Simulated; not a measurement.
# Zn/BeO/Ru: conductance against the thickness of the layer

Aim: the conductance of Zn/BeO/Ru junctions as the barrier thickens. The lower electrode is Zn hcp(0001), the upper one Ru hcp(0001); the barrier is BeO wurtzite(0001) (whole bilayers). In the first transport cell, after relaxation, the nearest pair of electrode and barrier is Zn–O at 2.13 Å, along the normal, at the lower face and Ru–Be at 2.68 Å, along the normal, at the upper one. All share a net of side 2.685 Å, which strains the lower electrode by +0.9 %, the upper one by -1.3 % and the barrier by -0.9 %, against typed lattice constants near PBE's. The first steps treat the bulk electrodes alone.

Method: PBE DFT, plane waves, PAW files, in the first sound run; inputs show where later runs differ.

## Step 1: Starting point

The structure is hexagonal, space group P6_3/mmc (No. 194). The conventional cell has a = 2.685 Å, b = 2.685 Å, c = 4.917 Å, α = 90.00°, β = 90.00°, γ = 120.00°. Nearest to Zn lie 12 Zn at 2.69 to 2.91 Å.

## Step 2: Layer spacing of the electrode, electrode Zn hcp(0001), k-mesh 18×18×6

The electrode is held to the junction's net and relaxed along the normal; its spacing is used for the ideal lead layers.

Contents of input.yaml:

```yaml
crystal:
  lattice:
    - [2.685, 0.0, 0.0]
    - [-1.3425, 2.3252782092, 0.0]
    - [0.0, 0.0, 4.9174342105]
  atoms:
    - { symbol: Zn, position: [0.0, 0.0, 0.0] }
    - { symbol: Zn, position: [0.3333333333, 0.6666666667, 0.5] }
kpoints:
  mp_grid: { grid: [18, 18, 6] }
scf:
  occupations: { method: fermi_dirac, width: 0.1 }
  max_iter: 150
hamiltonian:
  xc: pbe
relax:
  f_tol: 0.01
  max_steps: 40
  cell: { fix: [a, b, angles] }
```

Command:

```console
$ dft run input.yaml --threads 4 --pin off --max-ram 10240MiB --backend cpu --events-out ev --progress --plain --runs-dir out
```

Numbers of over 12 decimals in the logs are rounded to 6 here.

The log of the run:

```text
Engine: dft, aarch64-unknown-linux-gnu
Pseudopotentials: kind: paw
Pseudopotential: Zn, paw, valence charge 12, recommended cutoff 420 eV (normal), Zn.paw
Functional definition: PBE
  parameter kappa = 0.804
  parameter beta = 0.066725
  exchange = pbe_x(kappa = kappa, mu = beta*pi^2/3)
  correlation = pbe_c(beta = beta)
Crystal: 2 atoms, lattice volume = 30.701 Å³
Basis set: ecut = 420 eV, 635 PW (Γ), exchange–correlation on 36×36×72 points (8 copies of the dense FFT grid, shifted against one another)
Bands: 16, of which v1, the nominal top of the filled ones, is band 12 counted from 1 (11 counted from 0)
Symmetry: 24 space group operations
Space group: P63/mmc (ITA 194), of the structure as read, at distance tolerance 3.1e-5 Å
k-points: 148 of 1944
Non-local potential: Zn, projectors of the file, l = 0: 2, l = 1: 2, l = 2: 3, l = 3: 1
PAW form: soft (Blöchl's): semilocal exchange-correlation on the pseudo side does not see the compensation charge
PAW one-centre angular grid: Zn, 590 points (default); XC on 64 Gauss nodes
Initial density: superposition of atomic densities (neutral atoms: chi_scale 0, normalization atom), corrected by the library's trained network
Initial wavefunctions: pseudopotential atomic-orbital guess
Functional: x = pbe(κ = 0.804, μ = 0.219515), c = pbe(β = 0.066725)
SCF iter   1: F=—  HF=-6638.056511 eV  |F-HF|=—  |Δ(HF+E_count)|=         —  Δρ=1.28e-3  dr2=2.92e-4  ethr=1.77e-3  ⟨swp⟩=5.0  Hψ=11657  notcnv=0
preconditioner: auto → none  [metal: Δε(μ)=0.015 eV  Ē_g=13.002 eV  σ=0.100 eV  W_gap=0.04  n_scr=4 (ndim 8)  ℏωp=32.8 eV  f_vac=0.000  D(μ)=0.53/eV (n_scr^D=2)  sad-step TF]
SCF iter   2: F=—  HF=-6638.056546 eV  |F-HF|=—  |Δ(HF+E_count)|=   3.53e-5  Δρ=8.43e-4  dr2=1.25e-4  ethr=1.22e-6  ⟨swp⟩=2.2  Hψ=5435  notcnv=0
SCF iter   3: F=—  HF=-6638.056523 eV  |F-HF|=—  |Δ(HF+E_count)|=   2.33e-5  Δρ=3.51e-4  dr2=1.99e-5  ethr=5.19e-7  ⟨swp⟩=2.0  Hψ=3928  notcnv=0
SCF iter   4: F=—  HF=-6638.056541 eV  |F-HF|=—  |Δ(HF+E_count)|=   1.87e-5  Δρ=1.24e-4  dr2=2.59e-6  ethr=8.30e-8  ⟨swp⟩=2.7  Hψ=4077  notcnv=0
iter 5 did not close the SCF: its close was put off for the readings that it lacked (scf_convergence_deferred on its scf_iter line)
SCF iter   5: F=-6638.056542 eV  HF=-6638.056542 eV  |F-HF|=6.79e-8  |Δ(HF+E_count)|=   2.10e-7  Δρ=2.10e-5  dr2=8.44e-8  ethr=1.08e-8  ⟨swp⟩=2.0  Hψ=4038  notcnv=0
SCF iter   6: F=-6638.056542 eV  HF=-6638.056542 eV  |F-HF|=1.62e-9  |Δ(HF+E_count)|=  7.68e-10  Δρ=3.55e-6  dr2=1.87e-9  ethr=3.51e-10  ⟨swp⟩=3.0  Hψ=10290  notcnv=0
SCF 1 converged in 6 iterations: F = -6638.056542 eV  dr2 = 1.87e-9
  greatest PAW one-centre occupation: 0.981 electrons in one spin orbital (limit 2), on the Zn atom at site 1 (counted from 0), in its partial waves of l = 2
relax step   1: F+E_penalty+E_count = -6638.05654160 eV  Δ(F+E_penalty+E_count) = +0.000e0 eV  max|allowed force component| = 8.327e-17 eV/Å  Δτ_max = 0.0000 Å  P = -1.134 GPa  Ω = 30.701 Å³  fix = [a, b, alpha, beta, gamma]  reactions: a -2.102, b -2.102 GPa  (6 SCF iters, dr2 threshold 1.00e-7 eV, accepted)
Crystal: 2 atoms, lattice volume = 30.868 Å³
Initial density: handed on by an earlier stage of this run
Initial wavefunctions: those handed on with the density
iter 1 solved again at ethr=3.06e-7 eV; its pass at ethr=3.10e-3 eV (dr2=7.34e-5 eV) is discarded
SCF iter   1: F=—  HF=-6638.057123 eV  |F-HF|=—  |Δ(HF+E_count)|=         —  Δρ=4.58e-4  dr2=5.45e-5  ethr=3.06e-7  ⟨swp⟩=3.1  Hψ=15482  notcnv=0
preconditioner: auto → none  [metal: Δε(μ)=0.054 eV  Ē_g=12.970 eV  σ=0.100 eV  W_gap=0.13  n_scr=4 (ndim 8)  ℏωp=32.7 eV  f_vac=0.000  D(μ)=0.52/eV (n_scr^D=2)]
SCF iter   2: F=—  HF=-6638.057112 eV  |F-HF|=—  |Δ(HF+E_count)|=   1.08e-5  Δρ=2.27e-4  dr2=7.55e-6  ethr=2.27e-7  ⟨swp⟩=2.0  Hψ=3948  notcnv=0
SCF iter   3: F=—  HF=-6638.057108 eV  |F-HF|=—  |Δ(HF+E_count)|=   4.70e-6  Δρ=7.98e-5  dr2=2.01e-6  ethr=3.15e-8  ⟨swp⟩=2.0  Hψ=4043  notcnv=0
SCF iter   4: F=-6638.057107 eV  HF=-6638.057107 eV  |F-HF|=1.47e-9  |Δ(HF+E_count)|=   4.00e-7  Δρ=1.78e-5  dr2=7.99e-8  ethr=8.33e-10  ⟨swp⟩=3.1  Hψ=10327  notcnv=0
SCF 2 converged in 4 iterations: F = -6638.057107 eV  dr2 = 7.99e-8
relax step   2: F+E_penalty+E_count = -6638.05710725 eV  Δ(F+E_penalty+E_count) = -5.656e-4 eV  max|allowed force component| = 1.850e-16 eV/Å  Δτ_max = 0.0000 Å  P = -1.430 GPa  Ω = 30.868 Å³  energy of the carried Pulay correction = -1.213e-4 eV  fix = [a, b, alpha, beta, gamma]  reactions: a -2.405, b -2.405 GPa  (4 SCF iters, dr2 threshold 2.00e-7 eV, accepted)
Crystal: 2 atoms, lattice volume = 31.174 Å³
Basis set: ecut = 420 eV, 647 PW (Γ), exchange–correlation on 36×36×72 points (8 copies of the dense FFT grid, shifted against one another)
iter 1 solved again at ethr=8.07e-7 eV; its pass at ethr=3.10e-3 eV (dr2=1.94e-4 eV) is discarded
SCF iter   1: F=—  HF=-6638.057450 eV  |F-HF|=—  |Δ(HF+E_count)|=         —  Δρ=8.21e-4  dr2=1.82e-4  ethr=8.07e-7  ⟨swp⟩=2.2  Hψ=16091  notcnv=0
preconditioner: auto → none  [metal: Δε(μ)=0.035 eV  Ē_g=12.926 eV  σ=0.100 eV  W_gap=0.09  n_scr=4 (ndim 8)  ℏωp=32.6 eV  f_vac=0.000  D(μ)=0.52/eV (n_scr^D=2)]
SCF iter   2: F=—  HF=-6638.057413 eV  |F-HF|=—  |Δ(HF+E_count)|=   3.75e-5  Δρ=4.13e-4  dr2=2.53e-5  ethr=7.57e-7  ⟨swp⟩=2.0  Hψ=3920  notcnv=0
SCF iter   3: F=—  HF=-6638.057398 eV  |F-HF|=—  |Δ(HF+E_count)|=   1.49e-5  Δρ=1.46e-4  dr2=6.90e-6  ethr=1.06e-7  ⟨swp⟩=2.0  Hψ=4036  notcnv=0
SCF iter   4: F=—  HF=-6638.057397 eV  |F-HF|=—  |Δ(HF+E_count)|=   1.29e-6  Δρ=3.51e-5  dr2=3.20e-7  ethr=2.87e-8  ⟨swp⟩=2.1  Hψ=4068  notcnv=0
SCF iter   5: F=-6638.057397 eV  HF=-6638.057397 eV  |F-HF|=7.21e-10  |Δ(HF+E_count)|=   4.95e-8  Δρ=4.56e-6  dr2=5.55e-9  ethr=8.33e-10  ⟨swp⟩=4.1  Hψ=8367  notcnv=0
SCF 3 converged in 5 iterations: F = -6638.057397 eV  dr2 = 5.55e-9
relax step   3: F+E_penalty+E_count = -6638.05739678 eV  Δ(F+E_penalty+E_count) = -2.895e-4 eV  max|allowed force component| = 4.626e-17 eV/Å  Δτ_max = 0.0000 Å  P = -1.941 GPa  Ω = 31.174 Å³  energy of the carried Pulay correction = -3.425e-4 eV  fix = [a, b, alpha, beta, gamma]  reactions: a -2.923, b -2.923 GPa  (5 SCF iters, dr2 threshold 2.00e-7 eV, accepted)
Initial wavefunctions: pseudopotential atomic-orbital guess (no wavefunctions were taken with the density)
iter 1 solved again at ethr=1.89e-7 eV; its pass at ethr=3.10e-3 eV (dr2=4.54e-5 eV) is discarded
SCF iter   1: F=—  HF=-6638.057707 eV  |F-HF|=—  |Δ(HF+E_count)|=         —  Δρ=1.17e-4  dr2=1.58e-7  ethr=1.89e-7  ⟨swp⟩=3.0  Hψ=18510  notcnv=0
preconditioner: auto → none  [metal: Δε(μ)=0.033 eV  Ē_g=12.915 eV  σ=0.100 eV  W_gap=0.08  n_scr=4 (ndim 8)  ℏωp=32.6 eV  f_vac=0.000  D(μ)=0.52/eV (n_scr^D=2)]
SCF iter   2: F=—  HF=-6638.057723 eV  |F-HF|=—  |Δ(HF+E_count)|=   1.63e-5  Δρ=6.79e-5  dr2=2.35e-7  ethr=6.57e-10  ⟨swp⟩=2.1  Hψ=4236  notcnv=0
SCF iter   3: F=—  HF=-6638.057727 eV  |F-HF|=—  |Δ(HF+E_count)|=   3.77e-6  Δρ=2.49e-5  dr2=2.32e-8  ethr=6.57e-10  ⟨swp⟩=2.0  Hψ=4148  notcnv=0
SCF iter   4: F=—  HF=-6638.057728 eV  |F-HF|=—  |Δ(HF+E_count)|=   6.64e-7  Δρ=3.88e-6  dr2=2.53e-10  ethr=9.65e-11  ⟨swp⟩=2.0  Hψ=4140  notcnv=0
SCF iter   5: F=-6638.057728 eV  HF=-6638.057728 eV  |F-HF|=8.19e-12  |Δ(HF+E_count)|=   1.88e-8  Δρ=1.75e-7  dr2=3.85e-12  ethr=1.00e-12  ⟨swp⟩=4.4  Hψ=12811  notcnv=0
SCF 4 converged in 5 iterations: F = -6638.057728 eV  dr2 = 3.85e-12
relax step   4: F+E_penalty+E_count = -6638.05772771 eV  Δ(F+E_penalty+E_count) = -3.309e-4 eV  max|allowed force component| = 4.626e-17 eV/Å  Δτ_max = 0.0000 Å  P = -1.941 GPa  Ω = 31.174 Å³  fix = [a, b, alpha, beta, gamma]  reactions: a -2.923, b -2.923 GPa  stress off target by 2.35e-2 GPa on what of the cell is left free  SCF on the basis re-selected at this cell (its energy is not comparable with the rows above)  (5 SCF iters)
basis re-selected at this cell: Δ(F+E_penalty+E_count) = -3.309e-4 eV, ΔP = +0.001 GPa vs the last step (what re-selecting the basis moved, of the pressure what is left beyond the Pulay correction that the steps carried, after the strain that the cell walked since its last selection, with what the two solves' SCF thresholds leave and, on support functions, any second-order correction that the steps lacked; it is no m [...]
SCF converged after 5 iterations
Free energy (F): -6638.057728 eV
Harris-Foulkes:  -6638.057728 eV  (|F-HF|=8.19e-12)
Internal energy: -6638.040891 eV  (E = F + TS)
E sigma→0 (E₀):  -6638.049310 eV
Entropy (-TS):   -0.016836 eV (-8.418 meV/atom)
Fermi energy:    10.713241 eV
--- Per-component energies (eV) ---
  E_band       = 90.206188
  E_kinetic    = 261.457540
  E_local      = -3105.954069  (includes V_loc(G=0)·N_el)
  E_nonlocal   = 1221.363530
  E_hartree    = 1301.094725
  E_xc         = -275.061512
  E_vxc        = -104.740762  (∫ρ·V_xc dr)
  E_paw        = -3649.949356  (= ΣΔE_a)
  E_vpaw       = -784.108903  (= ΣTr[D̂ρ^β])
  E_aug_tail   = -0.000693  (compensation charges beyond the density's cutoff)
  E_ewald      = -2390.991056
  E_smearing   = -0.016836  (= −TS)
  E_closure    = 0.000000  (closes the sum)
  Σ components = -6638.057728   (vs F -6638.057728, Δ=0.00e0)
--- Forces (eV/Å), atoms counted from 1 ---
  atom   1  Zn    -0.00000000    -0.00000000     0.00000000
  atom   2  Zn     0.00000000     0.00000000    -0.00000000
  max |Σ_I F_I| component: 5.55e-17 eV/Å
--- Stress (GPa, compression-positive) ---
       -2.922579      -0.000000       0.000000
        0.000000      -2.922579       0.000000
        0.000000       0.000000       0.023486
  P = ⅓ Tr σ = -1.9406 GPa (-19.406 kbar)
--- Relaxed structure (3 steps of the walk, 3 accepted, 1 SCFs on fresh bases) ---
  F+E_penalty+E_count = -6638.05772771 eV   max|allowed force component| = 4.626e-17 eV/Å   (the final SCF, on the basis selected at the relaxed cell)
  cell:  # Å, volume = 31.1745 Å³
    - [2.685000, 0, 0.0]
    - [-1.342500, 2.325278, 0.0]
    - [0.0, 0.0, 4.993207]
  atoms:
    - { symbol: Zn, position: [9.251858539620032e-18, -5.0885221963063393e-17, 0.0] }
    - { symbol: Zn, position: [0.333333, 0.666667, 0.5] }
```

It took 3.5 s on 4 threads of Arm Neoverse V2, shared host; peak memory 0.51 GiB.

The steps of the relaxation:

```
step  energy less that of the first step (eV)  largest force component (eV/Å)  pressure (GPa)  volume (Å³)
   1                                   0.0000                          0.0000           -1.13        30.70
   2                                  -0.0006                          0.0000           -1.43        30.87
   3                                  -0.0009                          0.0000           -1.94        31.17
  4*                                  -0.0012                          0.0000           -1.94        31.17
```

Relaxation steps marked * repeat the geometry before them on a plane-wave basis chosen anew for their cell, so energy and pressure can jump there.

Forces are held to the 24 operations that the run works with; a distortion that breaks them can't arise in this run.

```
conventional cell, symmetrised  before  after  change
                         a (Å)   2.685  2.685  +0.0 %
                         b (Å)   2.685  2.685  +0.0 %
                         c (Å)   4.917  4.993  +1.5 %
              volume (Å³/atom)   15.35  15.59  +1.5 %
```

The relaxed structure:

```xyz
2
Lattice="2.6850 0.0000 0.0000 -1.3425 2.3253 0.0000 0.0000 0.0000 4.9932" Properties=species:S:1:pos:R:3 pbc="T T T"
Zn    0.0000    0.0000    0.0000
Zn    0.0000    1.5502    2.4966
```

This step gave:

```yaml
free_energy: -6638.0577 eV
fermi_energy: 10.71 eV
pressure: -1.941 GPa
```

## Step 3: Layer spacing of the electrode, electrode Ru hcp(0001), k-mesh 18×18×7

System of this step: Ru. Symmetry: P6_3/mmc, No. 194, hexagonal system. The conventional cell has a = 2.685 Å, b = 2.685 Å, c = 4.329 Å, α = 90.00°, β = 90.00°, γ = 120.00°. Nearest to Ru lie 12 Ru at 2.66 to 2.69 Å.

The electrode is held to the junction's net and relaxed along the normal; its spacing is used for the ideal lead layers.

input.yaml, the sections that differ from step 2:

```yaml
crystal:
  lattice:
    - [2.685, 0.0, 0.0]
    - [-1.3425, 2.3252782092, 0.0]
    - [0.0, 0.0, 4.3286415441]
  atoms:
    - { symbol: Ru, position: [0.0, 0.0, 0.0] }
    - { symbol: Ru, position: [0.3333333333, 0.6666666667, 0.5] }
kpoints:
  mp_grid: { grid: [18, 18, 7] }
# scf, hamiltonian, relax: as in step 2
```

The log of the run:

```text
[...]
Crystal: 2 atoms, lattice volume = 27.025 Å³
Basis set: ecut = 420 eV, 537 PW (Γ), exchange–correlation on 36×36×60 points (8 copies of the dense FFT grid, shifted against one another)
Bands: 20, of which v1, the nominal top of the filled ones, is band 16 counted from 1 (15 counted from 0)
Symmetry: 24 space group operations
[...]
k-points: 148 of 2268
[...]
SCF iter   1: F=—  HF=-11757.379459 eV  |F-HF|=—  |Δ(HF+E_count)|=         —  Δρ=6.53e-3  dr2=2.21e-3  ethr=1.77e-3  ⟨swp⟩=5.0  Hψ=11439  notcnv=0
[...]
SCF iter   6: F=-11757.382953 eV  HF=-11757.382953 eV  |F-HF|=1.11e-9  |Δ(HF+E_count)|=   4.54e-8  Δρ=2.99e-6  dr2=1.95e-9  ethr=3.13e-10  ⟨swp⟩=4.0  Hψ=9556  notcnv=0
SCF 1 converged in 6 iterations: F = -11757.382953 eV  dr2 = 1.95e-9
[...]
relax step   1: F+E_penalty+E_count = -11757.38295254 eV  Δ(F+E_penalty+E_count) = +0.000e0 eV  max|allowed force component| = 7.401e-17 eV/Å  Δτ_max = 0.0000 Å  P = +6.139 GPa  Ω = 27.025 Å³  fix = [a, b, alpha, beta, gamma]  reactions: a +9.245, b +9.245 GPa  (6 SCF iters, dr2 threshold 1.00e-7 eV, accepted)
Crystal: 2 atoms, lattice volume = 27.020 Å³
[...]
SCF iter   6: F=-11757.382955 eV  HF=-11757.382955 eV  |F-HF|=1.82e-12  |Δ(HF+E_count)|=  3.64e-12  Δρ=7.62e-9  dr2=7.67e-15  ethr=1.00e-12  ⟨swp⟩=2.0  Hψ=6787  notcnv=0
SCF 2 converged in 6 iterations: F = -11757.382955 eV  dr2 = 7.67e-15
relax step   2: F+E_penalty+E_count = -11757.38295537 eV  Δ(F+E_penalty+E_count) = -2.828e-6 eV  max|allowed force component| = 1.388e-17 eV/Å  Δτ_max = 0.0000 Å  P = +6.207 GPa  Ω = 27.020 Å³  energy of the carried Pulay correction = +2.578e-6 eV  fix = [a, b, alpha, beta, gamma]  reactions: a +9.282, b +9.282 GPa  (6 SCF iters, dr2 threshold 1.32e-8 eV, accepted)
Crystal: 2 atoms, lattice volume = 27.022 Å³
[...]
SCF iter   6: F=-11757.382955 eV  HF=-11757.382955 eV  |F-HF|=0.00e0  |Δ(HF+E_count)|=  1.82e-12  Δρ=3.49e-9  dr2=2.14e-15  ethr=1.00e-12  ⟨swp⟩=1.5  Hψ=6638  notcnv=0
SCF 3 converged in 6 iterations: F = -11757.382955 eV  dr2 = 2.14e-15
relax step   3: F+E_penalty+E_count = -11757.38295466 eV  Δ(F+E_penalty+E_count) = +7.074e-7 eV  max|allowed force component| = 9.252e-18 eV/Å  Δτ_max = 0.0000 Å  P = +6.177 GPa  Ω = 27.022 Å³  energy of the carried Pulay correction = +1.436e-6 eV  fix = [a, b, alpha, beta, gamma]  reactions: a +9.266, b +9.266 GPa  (6 SCF iters, dr2 threshold 8.36e-9 eV, accepted)
[...]
SCF iter   1: F=—  HF=-11757.382916 eV  |F-HF|=—  |Δ(HF+E_count)|=         —  Δρ=1.59e-6  dr2=1.61e-10  ethr=1.35e-8  ⟨swp⟩=3.0  Hψ=20806  notcnv=0
eigensolver tolerance schedule: the retry pair's looser diagonalisation over-reported the residual by 26844.88 of it (diagonalisation noise at 0.13 of the residual, at the tolerance the schedule requests for it); recorded, not acted on — ethr = c·dr2/N_el stays at c = 1.0e-1
SCF iter   2: F=—  HF=-11757.382953 eV  |F-HF|=—  |Δ(HF+E_count)|=   3.69e-5  Δρ=6.84e-7  dr2=7.22e-11  ethr=1.00e-12  ⟨swp⟩=3.0  Hψ=7839  notcnv=0
[...]
SCF iter   7: F=-11757.382953 eV  HF=-11757.382953 eV  |F-HF|=3.64e-12  |Δ(HF+E_count)|=  5.46e-12  Δρ=7.32e-9  dr2=3.89e-15  ethr=1.00e-12  ⟨swp⟩=2.3  Hψ=9000  notcnv=0
SCF 4 converged in 7 iterations: F = -11757.382953 eV  dr2 = 3.89e-15
relax step   4: F+E_penalty+E_count = -11757.38295337 eV  Δ(F+E_penalty+E_count) = +1.284e-6 eV  max|allowed force component| = 4.626e-18 eV/Å  Δτ_max = 0.0000 Å  P = +6.177 GPa  Ω = 27.022 Å³  fix = [a, b, alpha, beta, gamma]  reactions: a +9.266, b +9.266 GPa  stress off target by 2.55e-4 GPa on what of the cell is left free  SCF on the basis re-selected at this cell (its energy is not comparable with the rows above)  (7 SCF iters)
basis re-selected at this cell: Δ(F+E_penalty+E_count) = +1.284e-6 eV, ΔP = +0.000 GPa vs the last step (what re-selecting the basis moved, of the pressure what is left beyond the Pulay correction that the steps carried, after the strain that the cell walked since its last selection, with what the two solves' SCF thresholds leave and, on support functions, any second-order correction that the steps lacked; it is no m [...]
SCF converged after 7 iterations
Free energy (F): -11757.382953 eV
[...]
Internal energy: -11757.328266 eV  (E = F + TS)
E sigma→0 (E₀):  -11757.355610 eV
Entropy (-TS):   -0.054688 eV (-27.344 meV/atom)
Fermi energy:    23.672970 eV
[...]
--- Stress (GPa, compression-positive) ---
        9.265528       0.000000       0.000000
        0.000000       9.265528       0.000000
        0.000000       0.000000       0.000255
  P = ⅓ Tr σ = 6.1771 GPa (61.771 kbar)
--- Band table (eV; the first three rows and the last of 148) ---
  k-point 0: bands = [... 12 lower, 21.0643, 21.7086, 21.7086, 22.4072, 22.4072, 24.7485, 24.8623, 24.8623]
  k-point 1: bands = [... 12 lower, 20.9668, 21.5921, 21.5921, 22.6737, 22.6737, 24.0416, 24.8593, 24.8593]
  k-point 2: bands = [... 12 lower, 20.8514, 21.3221, 21.3221, 22.5713, 23.2613, 23.2613, 24.7646, 24.7646]
  k-point 147: bands = [... 12 lower, 20.9191, 20.9191, 22.3266, 22.6748, 24.9274, 24.9274, 32.1401, 32.1401]
--- Relaxed structure (3 steps of the walk, 3 accepted, 1 SCFs on fresh bases) ---
[...]
cell:  # Å, volume = 27.0223 Å³
    - [2.685000, 0, 0.0]
    - [-1.342500, 2.325278, 0.0]
    - [0.0, 0.0, 4.328157]
  atoms:
    - { symbol: Ru, position: [9.251858539620035e-18, -5.08852219630634e-17, 0.0] }
    - { symbol: Ru, position: [0.333333, 0.666667, 0.5] }
```

The job ended after 3.1 s (4 threads; peak memory 0.51 GiB).

Little changed from the start: no atom moved by 0.005 Å and no cell edge by 0.1 %.

Numbers from this step:

```
free energy  : -11757.3830 eV
Fermi energy : 23.67 eV
pressure     : 6.177 GPa
```

[end of part 1 of 6]

[Logs are printed without paths, hosts, clocks, repeated set-up lines and the standing remarks that a program may print on its own settings, such as how far it seeks lower states.]

[Hosts, paths, dates, database ids (printed as entryN), source tags and the programs' standing remarks are cut or masked in the printed files.]
